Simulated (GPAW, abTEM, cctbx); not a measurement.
## SiRu: the scripts behind a bonding study

Short scripts, each with its output. The structure was built from the caesium chloride structure type, with a starting volume within about 10 % of a database entry's, and then relaxed; it need not be the stable form.

### 1. Relax the structure

```text
cell
1.0
     2.978607932    0.000000000    0.000000000
     0.000000000    2.978607932    0.000000000
     0.000000000    0.000000000    2.978607932
Si Ru
1 1
Direct
0.000000000 0.000000000 0.000000000
0.500000000 0.500000000 0.500000000
```

```python
from ase.constraints import FixSymmetry
from ase.filters import FrechetCellFilter
from ase.io import read, write
from ase.optimize import BFGS
from ase.parallel import parprint
from gpaw import GPAW, PW, FermiDirac

atoms = read("start.vasp")
atoms.set_constraint(FixSymmetry(atoms))
atoms.calc = GPAW(mode=PW(570), xc="PBE", kpts={"size": (6, 6, 6), "gamma": True},
                 occupations=FermiDirac(0.1), maxiter=120, symmetry={"tolerance": 1e-5}, txt="relax.txt")
BFGS(FrechetCellFilter(atoms), maxstep=0.15).run(fmax=0.03, steps=40)
parprint("cell  %.4f %.4f %.4f  %.2f %.2f %.2f" % tuple(atoms.cell.cellpar()))
parprint("volume %.3f A^3, largest force %.3f eV/A, largest stress %.2f GPa" % (atoms.get_volume(), abs(atoms.get_forces()).max(), 160.218 * abs(atoms.get_stress()).max()))
atoms.set_constraint()
write("relaxed.vasp", atoms, direct=True)
```

```console
$ OMP_NUM_THREADS=1 mpirun -n 4 gpaw python run.py > gpaw.log
```

```text
      Step        Energy          fmax
BFGS:    0      -16.068298        0.675833
BFGS:    1      -16.083544        0.412353
BFGS:    2      -16.091589        0.023587
cell  2.9420 2.9420 2.9420  90.00 90.00 90.00
volume 25.463 A^3, largest force 0.000 eV/A, largest stress 0.30 GPa
```

Time: 10 s on 4 cores of Arm Neoverse V1 (shared host), peak memory 0.64 GiB.

### 2. Build the all-electron density and subtract free atoms

```text
cell
1.0
     2.941953140    0.000000000    0.000000000
     0.000000000    2.941953140    0.000000000
     0.000000000    0.000000000    2.941953140
Ru Si
1 1
Direct
0.500000000 0.500000000 0.500000000
0.000000000 0.000000000 0.000000000
```

```python
import numpy as np
from ase.io import read
from ase.units import Bohr
from gpaw import GPAW, PW, FermiDirac
from gpaw.calculator import GPAW as OldGPAW
from gpaw.mpi import serial_comm, world
from scipy.special import erfc
from scipy.spatial import cKDTree

atoms = read("cell.vasp")
atoms.calc = GPAW(mode=PW(450), xc="PBE", kpts={"size": (8, 8, 8), "gamma": True},
                 occupations=FermiDirac(0.1), maxiter=120, symmetry={"tolerance": 1e-5}, txt="scf.txt")
atoms.get_potential_energy()
rho = atoms.calc.get_all_electron_density(gridrefinement=2)
moments = atoms.get_magnetic_moments() if atoms.calc.get_number_of_spins() == 2 else np.zeros(len(atoms))
total = atoms.get_magnetic_moment() if moments.any() else 0.0
if world.rank == 0:
    free = OldGPAW(mode=PW(450), xc="PBE", txt=None, communicator=serial_comm)
    neutral = atoms.copy()
    neutral.set_initial_magnetic_moments(None)
    free.initialize(neutral)
    free.set_positions(neutral)
    drho = rho - free.get_all_electron_density(gridrefinement=2)
    # GPAW starts from confined atoms: exchange their smooth part for that of the datasets' free atoms
    h = np.stack(np.meshgrid(*[np.fft.fftfreq(n, 1 / n) for n in drho.shape], indexing="ij"), -1)
    gabs = np.linalg.norm(h @ atoms.cell.reciprocal(), axis=-1)
    tails = np.fft.fftn(free.get_pseudo_density(gridrefinement=2))
    g, form, v0 = np.linspace(0, gabs.max(), 1500), {}, 0
    for e in set(atoms.symbols):
        idx = atoms.symbols.search(e)
        d = free.setups[idx[0]].data
        r, w = d.rgd.r_g * Bohr, d.rgd.r_g**2 * d.rgd.dr_g
        j0 = np.sinc(2 * g[:, None] * r)
        smooth = sum(f * p**2 for f, p in zip(d.f_j, d.phit_jg)) + np.sqrt(4 * np.pi) * d.nct_g
        full = sum(f * p**2 for f, p in zip(d.f_j, d.phi_jg)) + np.sqrt(4 * np.pi) * d.nc_g
        phase = sum(np.exp(-2j * np.pi * h @ s) for s in atoms.get_scaled_positions()[idx])
        tails -= np.interp(gabs, g, j0 @ (smooth * w)) * phase * drho.size / atoms.get_volume()
        form[e] = j0 @ (full * w)
        v0 += 2 * np.pi / 3 * 14.3996 * (full * w * r**2).sum() * len(idx)  # V A^3
    tails *= 0.5 * erfc((gabs - 1.8) / 0.25)  # the tails differ at long wavelengths alone
    drho += np.fft.ifftn(tails).real  # crystal minus superposed spherical free atoms
    np.save("drho.npy", drho)
    dv = atoms.get_volume() / drho.size
    print("grid", drho.shape, " electrons %.3f" % (rho.sum() * dv), " moved by bonding %.3f e" % (abs(drho).sum() * dv / 2))
    pts = np.indices(drho.shape).reshape(3, -1).T / drho.shape @ atoms.cell
    shifts = (np.indices((3, 3, 3)).reshape(3, -1).T - 1) @ atoms.cell
    images = (atoms.positions[None] + shifts[:, None]).reshape(-1, 3)
    dist, idx = cKDTree(images).query(pts, k=4)
    out = drho.ravel()[dist[:, 0] > 0.5]
    print("deformation density beyond 0.5 A of the nuclei: max %.3f, min %.3f e/A^3" % (out.max(), out.min()))
    tie = dist < dist[:, :1] + 1e-4
    q = -np.bincount((idx % len(atoms))[tie], (drho.ravel()[:, None] / tie.sum(1, keepdims=True) * tie)[tie], len(atoms)) * dv
    print("atom        x       y       z   Voronoi charge  moment")
    for a, s, c, m in zip(atoms, atoms.get_scaled_positions(), q, moments):
        print("%-2s%-3d %7.4f %7.4f %7.4f %10.3f %10.2f" % (a.symbol, a.index + 1, *s, c, m))
    np.savez("free.npz", g=g, **form)
    print("mean inner potential of superposed free atoms %.3f V" % (v0 / atoms.get_volume()))
    print("total magnetic moment %.3f muB" % total)
```

```console
$ OMP_NUM_THREADS=1 mpirun -n 4 gpaw python run.py > gpaw.log
```

```text
grid (30, 30, 30)  electrons 58.000  moved by bonding 0.466 e
deformation density beyond 0.5 A of the nuclei: max 0.095, min -0.406 e/A^3
atom        x       y       z   Voronoi charge  moment
Ru1    0.5000  0.5000  0.5000      0.045       0.00
Si2    0.0000  0.0000  0.0000     -0.045       0.00
mean inner potential of superposed free atoms 28.566 V
total magnetic moment 0.000 muB
```

Time: 6 s.

### 3. Fourier-transform the difference

```python
from cctbx import adptbx, crystal, miller, xray
from cctbx.eltbx import tiny_pse
import numpy as np

cs = crystal.symmetry(unit_cell=(2.942, 2.942, 2.942, 90, 90, 90), space_group_symbol='Hall: -P 4 2 3')  # Pm-3m
atoms = [  # label, site, U (iso, or U11 U22 U33 U12 U13 U23 in A^2), occupancy
    ("Ru1", (0.5, 0.5, 0.5), 0.0000, 1),
    ("Si1", (0, 0, 0), 0.0000, 1),
]
xs = xray.structure(crystal_symmetry=cs)
for label, site, u, occ in atoms:
    u = adptbx.u_cif_as_u_star(cs.unit_cell(), u) if isinstance(u, tuple) else u
    xs.add_scatterer(xray.scatterer(label, site=site, u=u, occupancy=occ))
xs.scattering_type_registry(table="wk1995")
drho = np.load("drho.npy")
T = np.array([[1, 0, 0], [0, 1, 0], [0, 0, 1]])  # conventional axes in terms of the primitive ones
dF = np.fft.ifftn(drho) * 25.46286  # electrons a conventional cell, indexed by primitive hkl
ms = miller.build_set(cs, anomalous_flag=False, d_min=0.9).sort("resolution")
iam = ms.structure_factors_from_scatterers(xs, algorithm="direct").f_calc()
p1 = xs.expand_to_p1()
z = np.array([tiny_pse.table(sc.scattering_type).atomic_number() for sc in p1.scatterers()])
x = np.array(p1.sites_frac())
free = np.load("free.npz")
print("static structure factors of the conventional cell: F in electrons, V (Mott-Bethe) in volts")
print("   h  k  l      d  |F| table  |F| free   |F| DFT   change   |V| free  |V| DFT  change %")
for h, d, table in list(zip(ms.indices(), ms.d_spacings().data(), iam.data()))[:16]:
    df = dF[tuple(np.rint(np.linalg.solve(T, h)).astype(int))]
    phase = np.exp(2j * np.pi * x @ h)
    f = sum(np.interp(1 / d, free["g"], free[sc.scattering_type]) * p for sc, p in zip(p1.scatterers(), phase))
    fz = (z * phase).sum()
    c = 14.3996 * d * d / (np.pi * cs.unit_cell().volume())
    v0, v1 = abs(fz - f) * c, abs(fz - f - df) * c
    print("%4d%3d%3d %7.4f %9.3f %9.3f %9.3f %8.3f %9.3f %8.3f %8s" % (h + (d, abs(table), abs(f), abs(f + df), abs(f + df) - abs(f), v0, v1, "%.1f" % (100 * (v1 / v0 - 1)) if v0 > 0.02 else "-")))
```

```console
$ python run.py
```

```text
static structure factors of the conventional cell: F in electrons, V (Mott-Bethe) in volts
   h  k  l      d  |F| table  |F| free   |F| DFT   change   |V| free  |V| DFT  change %
   0  1  0  2.9420    26.512    26.433    26.362   -0.071     5.558    5.668      2.0
   0  1  1  2.0803    41.864    41.837    41.592   -0.245    12.591   12.782      1.5
   1  1  1  1.6986    21.841    21.846    21.806   -0.040     4.235    4.256      0.5
   0  2  0  1.4710    35.888    35.895    35.730   -0.165     8.610    8.674      0.7
   0  2  1  1.3157    19.082    19.138    19.141    0.003     3.385    3.384     -0.0
   1  2  1  1.2011    32.227    32.253    32.329    0.076     6.686    6.666     -0.3
   0  2  2  1.0402    29.633    29.657    29.749    0.092     5.520    5.502     -0.3
   0  3  0  0.9807    16.292    16.343    16.248   -0.095     2.364    2.380      0.7
   1  2  2  0.9807    16.292    16.343    16.392    0.048     2.364    2.356     -0.4
   0  3  1  0.9303    27.653    27.660    27.627   -0.033     4.727    4.732      0.1
```

Time: 0.36 s on 1 core of Arm Neoverse V1 (shared host), peak memory 0.07 GiB.

### 4. Rock the beam across one reflection

```python
import abtem
import numpy as np
from ase.build import make_supercell
from ase.io import read

abtem.config.set({"dask.lazy": False, "fft": "fftw", "diagnostics.progress_bar": False})
M = [[0, -1, 0], [1, 0, 0], [0, 0, 1]]  # rows: x, y and beam direction in the primitive cell's axes
unit = make_supercell(read("cell.vasp"), M)
unit.set_cell(list(unit.cell.lengths()) + [90, 90, 90], scale_atoms=True)
unit.positions[:, 2] += 0.7355  # keeps atomic planes off the slice boundaries
unit.wrap()
slab = unit * (1, 1, 168)
print(slab.get_chemical_formula(), "| box %.2f x %.2f x %.2f A" % tuple(slab.cell.lengths()))

# change of the potential by bonding, from the DFT deformation density (Poisson's equation term by term)
drho = np.load("drho.npy")
prim = read("cell.vasp")
h = np.stack(np.meshgrid(*[np.fft.fftfreq(n, 1 / n) for n in drho.shape], indexing="ij"), -1).reshape(-1, 3).astype(int)
g2 = ((h @ prim.cell.reciprocal()) ** 2).sum(1)
keep = (g2 > 0) & (g2 < 2.5**2)
shape = (66, 66, 18)
vg = np.zeros(shape, complex)
hm = h[keep] @ np.array(M).T
move = np.exp(-2j * np.pi * hm[:, 2] * (0.7355 / unit.cell[2, 2] - 0.5 / shape[2]))  # the same shift, sampled at mid-points
vg[tuple(hm.T % np.array(shape)[:, None])] = -14.3996 / np.pi * (np.fft.fftn(drho).ravel() / drho.size)[keep] / g2[keep] * move
dV = np.fft.ifftn(vg).real * vg.size
dV = dV.reshape(66, 66, 2, 9).mean(3) * unit.cell[2, 2] / 2  # V A, projected in each slice
dV = np.tile(dV.transpose(2, 0, 1), (168, 1, 1))


def build(atoms):
    p = abtem.Potential(atoms, gpts=(66, 66), slice_thickness=[slab.cell[2, 2] / 336] * 336,
                        parametrization="lobato", projection="infinite", exit_planes=84).build()
    p.array[:] += BONDING * dV
    return p


def potentials():
    yield build(slab)  # atoms at rest


for label, BONDING in (("IAM", 0.0), ("DFT", 1.0)):
    print("=====", label)
    potential = build(slab)
    print("grid", potential.gpts, "slices", potential.num_slices)
    thickness = potential.exit_thicknesses
    h = np.array(M) @ np.linalg.solve(np.array([[1, 0, 0], [0, 1, 0], [0, 0, 1]]), [1, 0, 0])
    ix, iy = round(h[0]) * 1, round(h[1]) * 1
    gxy = h[:2] / unit.cell.lengths()[:2]
    along = gxy / np.hypot(*gxy)
    across = np.array([-along[1], along[0]])
    bragg = 500 * abtem.PlaneWave(energy=300000).wavelength * np.hypot(*gxy)
    print("Bragg angle %.3f mrad; beam tilted 37 mrad off the zone axis across the row" % bragg)
    print("dark-field intensity of 1 0 0 against tilt along the row, in Bragg angles")
    print("  t (A)" + "".join("%8.2f" % s for s in [0.2, 0.4, 0.6, 0.8, 1.0, 1.2, 1.4, 1.6, 1.8, 2.0, 2.2, 2.4, 2.6]))
    rows = []
    row = [(n * ix, n * iy) for n in range(-8, 9)]
    for s in [0.2, 0.4, 0.6, 0.8, 1.0, 1.2, 1.4, 1.6, 1.8, 2.0, 2.2, 2.4, 2.6]:
        tilt = -s * bragg * along + 37 * across
        dp = abtem.PlaneWave(energy=300000, tilt=tuple(tilt)).multislice(potential).diffraction_patterns(max_angle="valid").array
        rows.append(dp[:, dp.shape[1] // 2 + ix, dp.shape[2] // 2 + iy])
        if s == 1.0:
            cx, cy = dp.shape[1] // 2, dp.shape[2] // 2
            share = sum(dp[:, cx + i, cy + j] for i, j in row if abs(i) < cx and abs(j) < cy) / dp.sum(axis=(1, 2))
            total = dp.sum(axis=(1, 2))
    for t, a in list(zip(thickness, np.array(rows).T))[1:]:
        print("%7.1f" % t + "".join("%8.4f" % v for v in a))
    print("at the Bragg tilt, share in the row:", share[1:].round(3).tolist(), "total:", total[1:].round(3).tolist())
```

```console
$ python run.py
```

```text
Ru168Si168 | box 2.94 x 2.94 x 494.25 A
===== IAM
grid (66, 66) slices 336
Bragg angle 3.346 mrad; beam tilted 37 mrad off the zone axis across the row
dark-field intensity of 1 0 0 against tilt along the row, in Bragg angles
  t (A)    0.20    0.40    0.60    0.80    1.00    1.20    1.40    1.60    1.80    2.00    2.20    2.40    2.60
  123.6  0.1109  0.1169  0.1206  0.1224  0.1230  0.1225  0.1206  0.1168  0.1103  0.1009  0.0893  0.0764  0.0637
  247.1  0.2596  0.3059  0.3288  0.3281  0.3266  0.3325  0.3365  0.3150  0.2673  0.1991  0.1342  0.0776  0.0380
  370.7  0.2762  0.3983  0.3243  0.1843  0.1498  0.1853  0.3220  0.3940  0.2751  0.1714  0.1313  0.0574  0.0058
  494.2  0.1778  0.3599  0.2443  0.0227  0.0467  0.0223  0.2407  0.3601  0.1790  0.0988  0.0553  0.0978  0.0166
at the Bragg tilt, share in the row: [0.6349999904632568, 0.4390000104904175, 0.4259999990463257, 0.35899999737739563] total: [0.9950000047683716, 0.9909999966621399, 0.9900000095367432, 0.9879999756813049]
===== DFT
grid (66, 66) slices 336
Bragg angle 3.346 mrad; beam tilted 37 mrad off the zone axis across the row
dark-field intensity of 1 0 0 against tilt along the row, in Bragg angles
  t (A)    0.20    0.40    0.60    0.80    1.00    1.20    1.40    1.60    1.80    2.00    2.20    2.40    2.60
  123.6  0.1144  0.1209  0.1247  0.1267  0.1273  0.1268  0.1248  0.1207  0.1139  0.1039  0.0918  0.0785  0.0653
  247.1  0.2639  0.3113  0.3343  0.3329  0.3310  0.3374  0.3421  0.3206  0.2717  0.2020  0.1358  0.0781  0.0377
  370.7  0.2720  0.3965  0.3231  0.1767  0.1370  0.1776  0.3205  0.3920  0.2708  0.1669  0.1276  0.0555  0.0054
  494.2  0.1675  0.3425  0.2418  0.0226  0.0362  0.0218  0.2377  0.3426  0.1686  0.0955  0.0486  0.0936  0.0164
at the Bragg tilt, share in the row: [0.6309999823570251, 0.4390000104904175, 0.4269999861717224, 0.3610000014305115] total: [0.9940000176429749, 0.9909999966621399, 0.9900000095367432, 0.9879999756813049]
```

Time: 13 s.

[Outputs are excerpts: Python notices, other lines and further rows are left out; steps that failed or that the build refused (PBEsol, TPSS) are not shown.]

[Logs are printed without paths, hosts, clocks, repeated set-up lines and the standing remarks that a program may print on its own settings, such as how far it seeks lower states.]
